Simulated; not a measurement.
## 1T-CaClBr monolayer: gap against applied field, fitted and tested on a withheld row

System: 1T-CaClBr monolayer, 1 Br, 1 Ca and 1 Cl in the cell. Cell as run: a = 4.141, b = 4.141, c = 20.999 Å, angles 90.0, 90.0, 120.0°, 3 atoms. From the study “1T-CaClBr monolayer in a perpendicular field”.

Method: plane-wave DFT, PBE-D3(BJ), built-in PAW; response to a field along the normal, atoms held. Semilocal functionals give gaps that are too small, and excitons are not included. The field series itself is without spin-orbit coupling.

The smaller of the gaps on the path and on the k-mesh, counted as 0 under 0.03 eV; in a wide-gap layer a fall can come from a state in the tilted vacuum.

Computed values, one withheld:

```
applied field (V/Å)  gap (eV)
              -0.25    5.0498
              -0.03    5.1198
                  0    5.1291
               0.03    5.1382
               0.15         ?
               0.25    5.2029
```

Q: Fit the rows given and predict the gap at applied field = 0.15 V/Å.

**Law.** A field shifts band edges to first order where they sit on different layers and to second order through mixing, so the gap is fitted as a parabola in the field. In symbols, E_g = c0 + c1 F + c2 F², with gap in eV.

**Fit.** Least squares on 5 rows gives c0 = 5.12906, c1 = 0.306207 and c2 = -0.043357.

```csv
applied field (V/Å),computed,fit,computed − fit
-0.25,5.0498,5.04980,0.00000
-0.03,5.1198,5.11983,-0.00003
0,5.1291,5.12906,0.00004
0.03,5.1382,5.13821,-0.00001
0.25,5.2029,5.20290,0.00000
```

The linear term is 0.306 eV per V/Å and the quadratic one -0.0434 eV per (V/Å)².

**Prediction.** At applied field = 0.15 V/Å the law predicts 5.17402 eV. The computed value is 5.1741 eV, 0.00008 above the prediction (under 0.1 % of it). The row lies between fitted rows, so this is an interpolation. The miss is 3.5 times the rms residual of the fit, 0.00002.

Measured cost of this study's runs, whether or not they are used above (PBE-D3(BJ), CaBrCl, 3 atoms, k-mesh 12×12×1, cutoff 420 eV), all on 2 threads of Arm Neoverse N1, overloaded host:

| run | runs | wall time |
| --- | --- | --- |
| SCF, bands and DOS | 2 | 64 to 83 s each |
| SCF and bands | 4 | 3.3 to 6.2 min each |

[Logs are printed without paths, hosts, clocks, repeated set-up lines and the standing remarks that a program may print on its own settings, such as how far it seeks lower states.]

[Hosts, paths, dates, database ids (printed as entryN), source tags and the programs' standing remarks are cut or masked in the printed files.]

[Maps of the electrostatic potential energy from the program leave out the sawtooth potential of an applied field or a dipole correction, so their vacuum need not be flat; planar profiles and work functions include it.]
